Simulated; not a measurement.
# HfSeS monolayer, Janus: energy less the reference against strain, fitted and tested on a withheld row

System: HfSeS monolayer, Janus, 1 Hf, 1 S and 1 Se in the cell. From the study “HfSeS monolayer, Janus under biaxial strain in the plane of the sheet”.

Method: DFT LDA, scalar-relativistic, plane waves, PAW; PAW set soft_1. Settings shared by all rows: cutoff 420 eV. Spin-orbit coupling is left out, which can matter for the heavy elements here. The starting cell was built on a prototype and not taken from a measurement. The PAW files were made for PBE; the program adapts parts of them to the functional of the run, but their partial waves stay those of PBE, an approximation that was not tested in this session. Only the zone centre was solved, so an instability at another wavevector cannot show here.

Energies are extrapolated to zero smearing, and E0 is that at rest; the cell is clamped and the atoms are relaxed.

Computed values, one withheld:

```csv
strain (%),energy less the reference (meV/atom)
-3,21.63
-2,9.41
-1,2.30
0,0.00
1,2.21
2,8.62
3,?
4,32.99
5,50.44
```

Q: What energy less the reference should the row at strain = 3 % hold? Fit a suitable law to the other rows.

**Law.** Counted from rest, the energy starts with the square of the strain, and a cubic term holds the first anharmonic part. In symbols, E = c2 x² + c3 x³, x in %, with energy less the reference in meV/atom.

**Fit.** Least squares on 7 rows gives c2 = 2.2572 and c3 = -0.048135.

```csv
strain (%),computed,fit,computed − fit
-3,21.63,21.614,0.016
-2,9.41,9.414,-0.004
-1,2.30,2.305,-0.005
1,2.21,2.209,0.001
2,8.62,8.644,-0.024
4,32.99,33.035,-0.045
5,50.44,50.413,0.027
```

The cubic term is negative, so stretching costs less than compression of the same size.

**Prediction.** At strain = 3 % the law predicts 19.015 meV/atom. The computed value is 18.97 meV/atom, 0.045 below the prediction. The row lies between fitted rows, so this is an interpolation. The miss is 2 times the rms residual of the fit, 0.023.

Measured cost of this study's runs, whether or not they are used above (LDA, HfSeS, 3 atoms, cutoff 420 eV), all on 8 threads of Arm Neoverse V1, shared host:

| run | k-mesh | runs | wall time |
| --- | --- | --- | --- |
| cell relaxation | 6×6×1 | 1 | 8.2 s |
| cell relaxation | 12×12×1 | 2 | 9.1 to 24 s each |
| DFPT phonons | 12×12×1 | 9 | 49 to 63 s each |
| relaxation of atoms | 12×12×1 | 8 | 15 to 19 s each |

[Logs are printed without paths, hosts, clocks, repeated set-up lines and the standing remarks that a program may print on its own settings, such as how far it seeks lower states.]

[Hosts, paths, dates, database ids (printed as entryN), source tags and the programs' standing remarks are cut or masked in the printed files.]
